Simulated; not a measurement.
# Simulated STM of Pd(110)-(1x2) missing row, part 4 of 4

Wanted: filled- and empty-state images of Pd(110)-(1x2) missing row.

Plane-wave DFT, PBE, built-in PAW (the session's first sound run).

So far, work function, upper face (eV): step 2 (relaxation, PBE) 4.95; step 3 (images and spectra, PBE) 4.97; step 4 (another functional: hamiltonian.xc = "lda") 5.37; step 5 (another functional: hamiltonian.xc = "r2scan") 4.96.

### Step 7. Varying the input

Level of this step: plane-wave DFT, PBE, built-in PAW; Tersoff-Hamann images.

An input spoilt on purpose, to show how the run answers: it repeats the earlier run that gave the images with scf.mixing to algorithm: anderson, beta: 0.001, ndim: 1, and scf.max_iter set to 60; its output block differs too.

The input, input.yaml:

```yaml
crystal:
  lattice:
    - [7.78, 0.0, 0.0]
    - [0.0, 2.7506453788, 0.0]
    - [0.0, 0.0, 22.5012907576]
  atoms:
    - { symbol: Pd, position: [0.0, 0.0, 0.377756107] }
    - { symbol: Pd, position: [0.5, 0.0, 0.377756107] }
    - { symbol: Pd, position: [0.25, 0.5, 0.4388780535] }
    - { symbol: Pd, position: [0.75, 0.5, 0.4388780535] }
    - { symbol: Pd, position: [0.0, 0.0, 0.5004589259] }
    - { symbol: Pd, position: [0.5, 0.0, 0.5039436023] }
    - { symbol: Pd, position: [0.2561257632, 0.5, 0.5654789258] }
    - { symbol: Pd, position: [0.7438742368, 0.5, 0.5654789258] }
    - { symbol: Pd, position: [0.0, 0.0, 0.6210240433] }
kpoints:
  mp_grid: { grid: [8, 22, 1] }
hamiltonian:
  xc: pbe
scf:
  occupations: { method: fermi_dirac, width: 0.05 }
  convergence: { dr2_threshold: 1.0e-09 }
  n_extra_bands: 20
  mixing: { algorithm: anderson, beta: 0.001, ndim: 1 }
  max_iter: 60
efield:
  axis: 3
  dipole_correction: true
  ramp_position: 0.97
  ramp_width: 0.06
output:
  band_densities: [{ e_range: [-0.4, 0] }, { e_range: [0, 0.4] }]
  write_potential: true
  write_density: true
  volumetric_format: npy
```

Started as:

```sh
$ dft run input.yaml --threads 4 --pin off --max-ram 6144MiB --backend cpu --events-out ev --progress --plain --runs-dir out
```

Numbers of over 12 decimals in the logs are rounded to 6 here.

What it wrote:

```text
scf.n_extra_bands = 20 over 81 filled bands (N_el = 162.0): the run solves 101 bands
Engine: dft, aarch64-unknown-linux-gnu
Pseudopotentials: kind: paw
Pseudopotential: Pd, paw, valence charge 18, recommended cutoff 420 eV (normal), Pd.paw
Functional definition: PBE
  parameter kappa = 0.804
  parameter beta = 0.066725
  exchange = pbe_x(kappa = kappa, mu = beta*pi^2/3)
  correlation = pbe_c(beta = beta)
Crystal: 9 atoms, lattice volume = 481.528 Å³
Basis set: ecut = 420 eV, 9437 PW (Γ)
Bands: 101, of which v1, the nominal top of the filled ones, is band 81 counted from 1 (80 counted from 0)
Symmetry: 4 space group operations
Space group: Pmm2 (ITA 25), of the structure as read, at distance tolerance 7.8e-5 Å
k-points: 60 of 176
Non-local potential: Pd, projectors of the file, l = 0: 2, l = 1: 2, l = 2: 2, l = 3: 1
PAW form: soft (Blöchl's): semilocal exchange-correlation on the pseudo side does not see the compensation charge
PAW one-centre angular grid: Pd, 590 points (default); XC on 64 Gauss nodes
Initial density: superposition of atomic densities (neutral atoms: chi_scale 0, normalization atom), corrected by the library's trained network
Initial wavefunctions: pseudopotential atomic-orbital guess
Functional: x = pbe(κ = 0.804, μ = 0.219515), c = pbe(β = 0.066725)
SCF iter   1: F=—  HF=-62751.467610 eV  |F-HF|=—  |Δ(HF+E_count)|=         —  Δρ=7.96e-3  dr2=1.00e0  ethr=1.77e-3  p=-0.026 e·Å  D=-9.81e-3 V/Å  ΔV_dip=0.22 eV  dr2_dipole=5.82e-2  V_vac-E_F(+/−)=4.81/4.59 eV  ⟨swp⟩=8.3  Hψ=27949  notcnv=0  defer=243
efield: sawtooth ramp at fractional position 0.9700 (set: `efield.ramp_position`, or a place that a band, a saddle search or an elastic batch's reference lends), width 0.0600; the density the first Hamiltonian is built on has a dipole p = -0.026 e·Å; the dipole correction subtracts the counter field D = -9.81e-3 V/Å, which shifts the + side's vacuum level by +0.22 eV against the − side's; the planar-averaged density in the ramp window peaks in size at 2.7e-6 e/Å³
preconditioner: auto → LDOS  [metal: Δε(μ)=0.002 eV  Ē_g=6.916 eV  σ=0.050 eV  W_gap=0.01  n_scr=68 (ndim 1)  ℏωp=16.1 eV  f_vac=0.651  D(μ)=20.52/eV (n_scr^D=166)  β=0.001 kept]
SCF iter   2: F=—  HF=-62751.474550 eV  |F-HF|=—  |Δ(HF+E_count)|=   6.94e-3  Δρ=8.02e-3  dr2=1.04e0  ethr=6.19e-4  p=-0.026 e·Å  D=-9.80e-3 V/Å  ΔV_dip=0.22 eV  dr2_dipole=5.70e-2  V_vac-E_F(+/−)=4.81/4.59 eV  ⟨swp⟩=1.0  Hψ=7020  notcnv=0  defer=416
SCF iter   3: F=—  HF=-62751.474946 eV  |F-HF|=—  |Δ(HF+E_count)|=   3.96e-4  Δρ=8.01e-3  dr2=1.03e0  ethr=6.19e-4  p=-0.026 e·Å  D=-9.79e-3 V/Å  ΔV_dip=0.22 eV  dr2_dipole=5.69e-2  V_vac-E_F(+/−)=4.81/4.59 eV  ⟨swp⟩=1.0  Hψ=5414  notcnv=0  defer=416
SCF iter   4: F=—  HF=-62751.474896 eV  |F-HF|=—  |Δ(HF+E_count)|=   4.97e-5  Δρ=8.00e-3  dr2=1.03e0  ethr=6.19e-4  p=-0.026 e·Å  D=-9.79e-3 V/Å  ΔV_dip=0.22 eV  dr2_dipole=5.68e-2  V_vac-E_F(+/−)=4.81/4.59 eV  ⟨swp⟩=1.0  Hψ=5414  notcnv=0  defer=416
SCF iter   5: F=—  HF=-62751.474774 eV  |F-HF|=—  |Δ(HF+E_count)|=   1.22e-4  Δρ=8.00e-3  dr2=1.03e0  ethr=6.19e-4  p=-0.026 e·Å  D=-9.78e-3 V/Å  ΔV_dip=0.22 eV  dr2_dipole=5.67e-2  V_vac-E_F(+/−)=4.81/4.59 eV  ⟨swp⟩=1.0  Hψ=5414  notcnv=0  defer=416
SCF iter   6: F=—  HF=-62751.474643 eV  |F-HF|=—  |Δ(HF+E_count)|=   1.31e-4  Δρ=7.99e-3  dr2=1.03e0  ethr=6.19e-4  p=-0.026 e·Å  D=-9.78e-3 V/Å  ΔV_dip=0.22 eV  dr2_dipole=5.66e-2  V_vac-E_F(+/−)=4.81/4.59 eV  ⟨swp⟩=1.0  Hψ=5414  notcnv=0  defer=416
SCF iter   7: F=—  HF=-62751.474522 eV  |F-HF|=—  |Δ(HF+E_count)|=   1.21e-4  Δρ=7.99e-3  dr2=1.03e0  ethr=6.19e-4  p=-0.026 e·Å  D=-9.77e-3 V/Å  ΔV_dip=0.22 eV  dr2_dipole=5.64e-2  V_vac-E_F(+/−)=4.81/4.59 eV  ⟨swp⟩=1.0  Hψ=5414  notcnv=0  defer=416
SCF iter   8: F=—  HF=-62751.474396 eV  |F-HF|=—  |Δ(HF+E_count)|=   1.26e-4  Δρ=7.98e-3  dr2=1.02e0  ethr=6.19e-4  p=-0.026 e·Å  D=-9.76e-3 V/Å  ΔV_dip=0.22 eV  dr2_dipole=5.63e-2  V_vac-E_F(+/−)=4.81/4.59 eV  ⟨swp⟩=1.0  Hψ=5414  notcnv=0  defer=416
SCF iter   9: F=—  HF=-62751.474276 eV  |F-HF|=—  |Δ(HF+E_count)|=   1.20e-4  Δρ=7.97e-3  dr2=1.02e0  ethr=6.19e-4  p=-0.026 e·Å  D=-9.76e-3 V/Å  ΔV_dip=0.22 eV  dr2_dipole=5.62e-2  V_vac-E_F(+/−)=4.81/4.59 eV  ⟨swp⟩=1.0  Hψ=5414  notcnv=0  defer=416
[...]
SCF iter  54: F=—  HF=-62751.469423 eV  |F-HF|=—  |Δ(HF+E_count)|=   8.03e-5  Δρ=7.71e-3  dr2=9.53e-1  ethr=5.89e-4  p=-0.025 e·Å  D=-9.50e-3 V/Å  ΔV_dip=0.21 eV  dr2_dipole=5.12e-2  V_vac-E_F(+/−)=4.82/4.60 eV  ⟨swp⟩=1.0  Hψ=5414  notcnv=0  defer=423
SCF iter  55: F=—  HF=-62751.469285 eV  |F-HF|=—  |Δ(HF+E_count)|=   1.37e-4  Δρ=7.70e-3  dr2=9.51e-1  ethr=5.88e-4  p=-0.025 e·Å  D=-9.50e-3 V/Å  ΔV_dip=0.21 eV  dr2_dipole=5.10e-2  V_vac-E_F(+/−)=4.82/4.60 eV  ⟨swp⟩=1.1  Hψ=5456  notcnv=0  defer=423
SCF iter  56: F=—  HF=-62751.469173 eV  |F-HF|=—  |Δ(HF+E_count)|=   1.12e-4  Δρ=7.70e-3  dr2=9.50e-1  ethr=5.87e-4  p=-0.025 e·Å  D=-9.49e-3 V/Å  ΔV_dip=0.21 eV  dr2_dipole=5.09e-2  V_vac-E_F(+/−)=4.82/4.60 eV  ⟨swp⟩=1.0  Hψ=5416  notcnv=0  defer=423
SCF iter  57: F=—  HF=-62751.469085 eV  |F-HF|=—  |Δ(HF+E_count)|=   8.79e-5  Δρ=7.69e-3  dr2=9.48e-1  ethr=5.86e-4  p=-0.025 e·Å  D=-9.49e-3 V/Å  ΔV_dip=0.21 eV  dr2_dipole=5.08e-2  V_vac-E_F(+/−)=4.82/4.60 eV  ⟨swp⟩=1.0  Hψ=5415  notcnv=0  defer=423
SCF iter  58: F=—  HF=-62751.468755 eV  |F-HF|=—  |Δ(HF+E_count)|=   3.30e-4  Δρ=7.69e-3  dr2=9.47e-1  ethr=5.85e-4  p=-0.025 e·Å  D=-9.48e-3 V/Å  ΔV_dip=0.21 eV  dr2_dipole=5.07e-2  V_vac-E_F(+/−)=4.82/4.60 eV  ⟨swp⟩=14.5  Hψ=28319  notcnv=0
SCF iter  59: F=—  HF=-62751.468652 eV  |F-HF|=—  |Δ(HF+E_count)|=   1.03e-4  Δρ=7.68e-3  dr2=9.45e-1  ethr=5.84e-4  p=-0.025 e·Å  D=-9.48e-3 V/Å  ΔV_dip=0.21 eV  dr2_dipole=5.06e-2  V_vac-E_F(+/−)=4.82/4.60 eV  ⟨swp⟩=2.0  Hψ=13787  notcnv=0
SCF iter  60: F=—  HF=-62751.468550 eV  |F-HF|=—  |Δ(HF+E_count)|=   1.02e-4  Δρ=7.68e-3  dr2=9.44e-1  ethr=5.84e-4  p=-0.025 e·Å  D=-9.47e-3 V/Å  ΔV_dip=0.21 eV  dr2_dipole=5.05e-2  V_vac-E_F(+/−)=4.82/4.60 eV  ⟨swp⟩=2.1  Hψ=13929  notcnv=0
Error: did not converge after 60 iterations: dr2 = 9.44e-1 (threshold 1.00e-9), under the density mixer `anderson`; raise `scf.max_iter`, which need not help a stalled SCF, or adjust the mixing (`scf.mixing`) or, under a smearing, its width (`scf.occupations.width`, in either direction: another width is another result); this SCF holds its density and magnetisation to the symmetry operations that it keeps, and cannot  [...]
```

Run time: 4.6 min. Hardware: 4 threads of Arm Neoverse V1, shared host; peak memory 2.3 GiB.

Residual by cycle:

cycle, log10 residual and a bar from the least value:
```
        1        0.0 #####################
        6        0.0 ##############################
       12        0.0 ###########################
       17        0.0 ########################
       22        0.0 #####################
       28        0.0 ##################
       33        0.0 ###############
       39        0.0 ############
       44        0.0 #########
       49        0.0 ######
       55        0.0 ###
       60        0.0
```

No converged result was reached; the numbers in the log don't describe the system.

After 60 cycles the residual stands at 0.94, against 0.99 at cycle 31 and a least value of 0.94. The cap of 60 cycles in the input ended the loop.

The program's message: “Error: did not converge after 60 iterations: dr2 = 9.44e-1 (threshold 1.00e-9), under the density mixer `anderson`; raise `scf.max_iter`, which need not help a stalled SCF, or adjust the mixing (`scf. …”

The fault put into the input: mixing far too weak.

### Step 8. Results

* work function: 4.97 eV
* filled states, sample bias -0.05 V, setpoint the mean density at 3 Å: corrugation 1.5 Å, highest over Pd
* filled states, sample bias -0.05 V, setpoint the mean density at 4.5 Å: corrugation 1.2 Å, highest over Pd
* filled states, sample bias -0.4 V, setpoint the mean density at 3 Å: corrugation 1.5 Å, highest over Pd
* filled states, sample bias -0.4 V, setpoint the mean density at 4.5 Å: corrugation 1.2 Å, highest over Pd
* filled states, sample bias -1.2 V, setpoint the mean density at 3 Å: corrugation 1.4 Å, highest over Pd
* filled states, sample bias -1.2 V, setpoint the mean density at 4.5 Å: corrugation 1.0 Å, highest over Pd
* empty states, sample bias +0.05 V, setpoint the mean density at 3 Å: corrugation 1.7 Å, highest over Pd
* empty states, sample bias +0.05 V, setpoint the mean density at 4.5 Å: corrugation 1.4 Å, highest over Pd
* empty states, sample bias +0.4 V, setpoint the mean density at 3 Å: corrugation 1.6 Å, highest over Pd
* empty states, sample bias +0.4 V, setpoint the mean density at 4.5 Å: corrugation 1.3 Å, highest over Pd
* empty states, sample bias +1.2 V, setpoint the mean density at 3 Å: corrugation 1.7 Å, highest over Pd
* empty states, sample bias +1.2 V, setpoint the mean density at 4.5 Å: corrugation 1.2 Å, highest over Pd

**Reading.** The bright spots lie over Pd in the filled states and over Pd in the empty states, with corrugations from 1.0 to 1.7 Å. Between 3 and 5 Å the density falls as exp(−2κz) with κ from 1.08 to 1.30 Å⁻¹, so the current drops by a factor of 8.6 to 13 per ångström. Windows of 0.1 eV or less hold few states of the mesh, so their images are sensitive to sampling. The Tersoff-Hamann model takes an s-wave tip and leaves out forces between tip and sample. The in-plane cell was held at the value typed in, not relaxed. Spin-orbit coupling is left out, which matters for the bands of elements this heavy.

[Logs are printed without paths, hosts, clocks, repeated set-up lines and the standing remarks that a program may print on its own settings, such as how far it seeks lower states.]

[Hosts, paths, dates, database ids (printed as entryN), source tags and the programs' standing remarks are cut or masked in the printed files.]
